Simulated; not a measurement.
# Simulated STM of Nb(310), part 4 of 4

What would an STM show on Nb(310) at several biases?

Plane-wave DFT, PBEsol, built-in PAW (the session's first sound run).

So far, work function, upper face (eV): step 2 (relaxing the slab, PBEsol) 3.80; step 3 (band densities for the images, PBEsol) 3.80; step 4 (another functional: hamiltonian.xc = "lda") 3.99; step 5 (another functional: hamiltonian.xc = "r2scan") 3.69.

### 7. Varying the input: crystal.symmetry = {"detect": false}

Level of this step: plane-wave DFT, PBEsol, built-in PAW; Tersoff-Hamann images.

Another changed input: it repeats the earlier run that gave the images with crystal.symmetry to detect: false; its output block differs too.

input.yaml reads:

```yaml
crystal:
  lattice:
    - [3.3, 0.0, 0.0]
    - [-1.65, 5.21775814, 0.0]
    - [0.0, 0.0, 25.3484130228]
  atoms:
    - { symbol: Nb, position: [0.9, 0.8, 0.3353267123] }
    - { symbol: Nb, position: [0.2, 0.4, 0.3764950342] }
    - { symbol: Nb, position: [0.5, 0.0, 0.4176633561] }
    - { symbol: Nb, position: [0.8017989048, 0.6035176717, 0.454789244] }
    - { symbol: Nb, position: [0.1016427303, 0.2028856727, 0.4968647166] }
    - { symbol: Nb, position: [0.3975427615, 0.7942922094, 0.5386221011] }
    - { symbol: Nb, position: [0.6970311685, 0.3931604408, 0.5785347141] }
    - { symbol: Nb, position: [-0.0111425254, -0.0238343652, 0.6188927139] }
    - { symbol: Nb, position: [0.2931521357, 0.5846288442, 0.6497520319] }
  symmetry: { detect: false }
kpoints:
  mp_grid: { grid: [20, 12, 1] }
hamiltonian:
  xc: pbesol
scf:
  occupations: { method: fermi_dirac, width: 0.05 }
  convergence: { dr2_threshold: 1.0e-09 }
  n_extra_bands: 20
efield:
  axis: 3
  dipole_correction: true
  ramp_position: 0.97
  ramp_width: 0.06
output:
  band_densities: [{ e_range: [-0.7, 0] }, { e_range: [0, 0.7] }]
  write_potential: true
  write_density: true
  volumetric_format: npy
```

Run with:

```bash
> dft run input.yaml --threads 4 --pin off --max-ram 6144MiB --backend cpu --events-out ev --progress --plain --runs-dir out
```

Numbers of over 12 decimals in the logs are rounded to 6 here.

Log:

```text
[...]
Crystal: 9 atoms, lattice volume = 436.464 Å³
Basis set: ecut = 420 eV, 8569 PW (Γ)
Bands: 79, of which v1, the nominal top of the filled ones, is band 59 counted from 1 (58 counted from 0)
Symmetry: 1 space group operations
k-points: 122 of 240 (time reversal used)
[...]
SCF iter   1: F=—  HF=-40453.498734 eV  |F-HF|=—  |Δ(HF+E_count)|=         —  Δρ=9.75e-3  dr2=6.93e0  ethr=1.77e-3  p=-0.023 e·Å  D=-9.70e-3 V/Å  ΔV_dip=0.25 eV  dr2_dipole=3.47e-2  V_vac-E_F(+/−)=4.34/4.09 eV  ⟨swp⟩=8.6  Hψ=43597  notcnv=0  defer=351
[...]
SCF iter  11: F=-40453.274809 eV  HF=-40453.274809 eV  |F-HF|=8.73e-11  |Δ(HF+E_count)|=   1.06e-9  Δρ=1.81e-7  dr2=4.29e-10  ethr=1.00e-12  p=-0.015 e·Å  D=-6.28e-3 V/Å  ΔV_dip=0.16 eV  dr2_dipole=1.54e-11  V_vac-E_F(+/−)=3.80/3.64 eV  ⟨swp⟩=13.7  Hψ=37401  notcnv=0
SCF 1 converged in 11 iterations: F = -40453.274809 eV  dr2 = 4.29e-10
[...]
SCF converged after 11 iterations
Free energy (F): -40453.274809 eV
[...]
Internal energy: -40453.171411 eV  (E = F + TS)
E sigma→0 (E₀):  -40453.223110 eV
Entropy (-TS):   -0.103398 eV (-11.489 meV/atom)
Fermi energy:    4.370684 eV
Dipole field:    D = -0.006274 V/Å  (p = -0.015133 e·Å, saw-weighted, corrected)
Work function:   Φ+ = 3.7986 eV   Φ− = 3.6396 eV
[...]
--- Band table (eV; the first three rows and the last of 122) ---
  k-point 0: bands = [... 55 lower, 4.2933, 4.2939, 4.3842, 4.5868, 4.6772, 4.7235, 5.0832, 5.0858, ... 16 higher]
  k-point 1: bands = [... 55 lower, 4.3244, 4.4228, 4.4516, 4.6566, 4.6927, 4.7186, 5.0713, 5.1404, ... 16 higher]
  k-point 2: bands = [... 55 lower, 4.3392, 4.4274, 4.5095, 4.6163, 4.6772, 4.9165, 5.0851, 5.1773, ... 16 higher]
  k-point 121: bands = [... 55 lower, 3.8774, 4.0385, 4.1150, 4.5479, 4.6316, 4.8442, 4.9147, 5.5319, ... 16 higher]
--- Band densities, each state counted as filled ---
  window                                       electrons  max residual (eV)  cut levels
  e_range: [-0.7, 0]                            8.366667             4.4e-6           0
  e_range: [0, 0.7]                             7.008333             5.0e-4           0
```

Run time: 3 min. Hardware: 4 threads of Intel Xeon Platinum 8259CL at 2.50GHz (Skylake/Cascade Lake), shared host; peak memory 4.1 GiB.

This step gave:

```
energy at zero smearing        : -40453.2231 eV
work function, upper face      : 3.799 eV
work function, lower face      : 3.640 eV
dipole along the normal        : -0.01513 e·Å
decay constant at -0.7 V       : 1.018 Å⁻¹
decay constant at +0.7 V       : 0.9700 Å⁻¹
step between the vacuum levels : 0.1590 eV
```

Tip height over the top atom over a1 and a2. Constant current at the density 4.916e-04 e/Å^3, sample bias -0.7 V.

Values in Å, 12 rows by 16 columns, each cell a mean:
```
2.92 2.92 2.91 2.91 2.90 2.90 2.89 2.89 2.89 2.89 2.90 2.90 2.91 2.91 2.92 2.92
3.01 3.00 3.00 3.00 2.99 2.99 2.98 2.98 2.98 2.99 2.99 3.00 3.00 3.01 3.01 3.01
3.08 3.08 3.08 3.08 3.07 3.07 3.07 3.07 3.07 3.07 3.08 3.08 3.08 3.08 3.09 3.09
3.14 3.14 3.14 3.14 3.14 3.14 3.14 3.14 3.14 3.14 3.14 3.14 3.14 3.14 3.14 3.14
3.15 3.16 3.16 3.16 3.16 3.16 3.16 3.16 3.16 3.15 3.15 3.15 3.15 3.15 3.15 3.15
3.14 3.14 3.14 3.14 3.14 3.14 3.14 3.14 3.13 3.13 3.13 3.13 3.12 3.13 3.13 3.13
3.07 3.07 3.08 3.08 3.08 3.08 3.07 3.07 3.06 3.06 3.05 3.05 3.05 3.06 3.06 3.06
2.98 2.98 2.99 2.99 2.98 2.98 2.98 2.97 2.97 2.96 2.96 2.96 2.96 2.97 2.97 2.97
2.88 2.88 2.89 2.88 2.88 2.88 2.87 2.87 2.86 2.86 2.86 2.86 2.86 2.87 2.87 2.88
2.80 2.80 2.80 2.80 2.79 2.79 2.79 2.78 2.78 2.78 2.78 2.78 2.78 2.79 2.79 2.80
2.78 2.78 2.78 2.78 2.78 2.77 2.77 2.77 2.76 2.76 2.77 2.77 2.77 2.77 2.78 2.78
2.83 2.83 2.82 2.82 2.81 2.81 2.80 2.80 2.80 2.80 2.80 2.81 2.81 2.82 2.82 2.82
```
Columns: a1 from 0 to 0.958; rows upwards: a2 from 0 to 0.95.

Tip height over the top atom over a1 and a2. Constant current at the density 7.157e-04 e/Å^3, sample bias +0.7 V.

Values in Å, 12 rows by 16 columns, each cell a mean:
```
3.03 3.03 3.01 3.00 2.98 2.96 2.95 2.94 2.94 2.95 2.97 2.99 3.01 3.02 3.03 3.04
3.11 3.10 3.08 3.06 3.04 3.03 3.02 3.01 3.02 3.04 3.06 3.07 3.09 3.10 3.11 3.11
3.16 3.14 3.12 3.10 3.08 3.07 3.07 3.07 3.09 3.10 3.13 3.14 3.16 3.17 3.17 3.17
3.17 3.16 3.13 3.11 3.09 3.09 3.09 3.10 3.12 3.14 3.16 3.18 3.19 3.20 3.20 3.19
3.14 3.12 3.10 3.08 3.07 3.07 3.08 3.09 3.12 3.14 3.16 3.17 3.18 3.18 3.18 3.16
3.08 3.06 3.03 3.02 3.01 3.02 3.03 3.05 3.08 3.10 3.12 3.13 3.13 3.13 3.11 3.10
2.97 2.95 2.94 2.93 2.93 2.94 2.96 2.98 2.99 3.01 3.02 3.02 3.02 3.02 3.00 2.99
2.87 2.87 2.86 2.86 2.86 2.87 2.88 2.89 2.90 2.90 2.91 2.91 2.91 2.90 2.89 2.89
2.82 2.82 2.82 2.82 2.82 2.82 2.81 2.81 2.81 2.81 2.80 2.81 2.81 2.81 2.82 2.82
2.82 2.83 2.83 2.82 2.81 2.80 2.78 2.77 2.76 2.76 2.76 2.76 2.78 2.79 2.81 2.82
2.87 2.87 2.87 2.86 2.84 2.82 2.81 2.79 2.78 2.78 2.79 2.80 2.82 2.84 2.85 2.86
2.94 2.94 2.93 2.92 2.90 2.88 2.86 2.85 2.85 2.85 2.87 2.88 2.90 2.92 2.93 2.94
```
Columns: a1 from 0 to 0.958; rows upwards: a2 from 0 to 0.95.

| quantity | this run | earlier run | difference |
| --- | --- | --- | --- |
| work function, upper face (eV) | 3.799 | 3.799 | 2.5e-11 |
| work function, lower face (eV) | 3.640 | 3.640 | -6.5e-12 |
| dipole along the normal (e·Å) | -0.01513 | -0.01513 | -3.0e-12 |
| decay constant at -0.7 V (Å⁻¹) | 1.018 | 1.018 | 3.3e-10 |
| corrugation at -0.7 V, setpoint from 3 Å (Å) | 0.4069 | 0.4069 | -9.4e-10 |
| decay constant at +0.7 V (Å⁻¹) | 0.9700 | 0.9700 | -3.1e-6 |
| corrugation at +0.7 V, setpoint from 3 Å (Å) | 0.4492 | 0.4492 | 7.6e-7 |

Nothing in the table moves by 0.01 in its unit (for the dipole 0.5 % and 5e-5 e·Å).

### 8. Results

```yaml
work_function: 3.80 eV
filled_states_sample_bias_minus_0p2_v_setpoint_the_mean_density_at_3_a: corrugation 0.48 Å, highest over Nb
filled_states_sample_bias_minus_0p2_v_setpoint_the_mean_density_at_5_a: corrugation 0.19 Å, highest 1.5 Å off the nearest upper atom (Nb)
filled_states_sample_bias_minus_0p7_v_setpoint_the_mean_density_at_3_a: corrugation 0.41 Å, highest over Nb
filled_states_sample_bias_minus_0p7_v_setpoint_the_mean_density_at_5_a: corrugation 0.17 Å, highest 1.1 Å off the nearest upper atom (Nb)
filled_states_sample_bias_minus_1p5_v_setpoint_the_mean_density_at_3_a: corrugation 0.34 Å, highest 1.7 Å off the nearest upper atom (Nb)
filled_states_sample_bias_minus_1p5_v_setpoint_the_mean_density_at_5_a: corrugation 0.14 Å, highest 1.2 Å off the nearest upper atom (Nb)
empty_states_sample_bias_plus_0p2_v_setpoint_the_mean_density_at_3_a: corrugation 0.43 Å, highest 1.7 Å off the nearest upper atom (Nb)
empty_states_sample_bias_plus_0p2_v_setpoint_the_mean_density_at_5_a: corrugation 0.17 Å, highest 1.2 Å off the nearest upper atom (Nb)
empty_states_sample_bias_plus_0p7_v_setpoint_the_mean_density_at_3_a: corrugation 0.45 Å, highest 1.7 Å off the nearest upper atom (Nb)
empty_states_sample_bias_plus_0p7_v_setpoint_the_mean_density_at_5_a: corrugation 0.16 Å, highest 1.7 Å off the nearest upper atom (Nb)
empty_states_sample_bias_plus_1p5_v_setpoint_the_mean_density_at_3_a: corrugation 0.64 Å, highest over Nb
empty_states_sample_bias_plus_1p5_v_setpoint_the_mean_density_at_5_a: corrugation 0.31 Å, highest over Nb
```

What this shows: The bright spots lie over Nb or, by bias and height, over a site between the upper atoms or, by bias and height, over a point to the side of Nb in the filled states and over a site between the upper atoms or, by bias and height, over Nb in the empty states, with corrugations from 0.14 to 0.64 Å. Between 3 and 5 Å the density falls as exp(−2κz) with κ from 0.88 to 1.06 Å⁻¹, so the current drops by a factor of 5.8 to 8.3 per ångström. On this stepped face the corrugation is mostly the profile of the step. The Tersoff-Hamann model takes an s-wave tip and leaves out forces between tip and sample. The in-plane cell was held at the value typed in, not relaxed. Spin-orbit coupling is left out.

[Logs are printed without paths, hosts, clocks, repeated set-up lines and the standing remarks that a program may print on its own settings, such as how far it seeks lower states.]

[Hosts, paths, dates, database ids (printed as entryN), source tags and the programs' standing remarks are cut or masked in the printed files.]
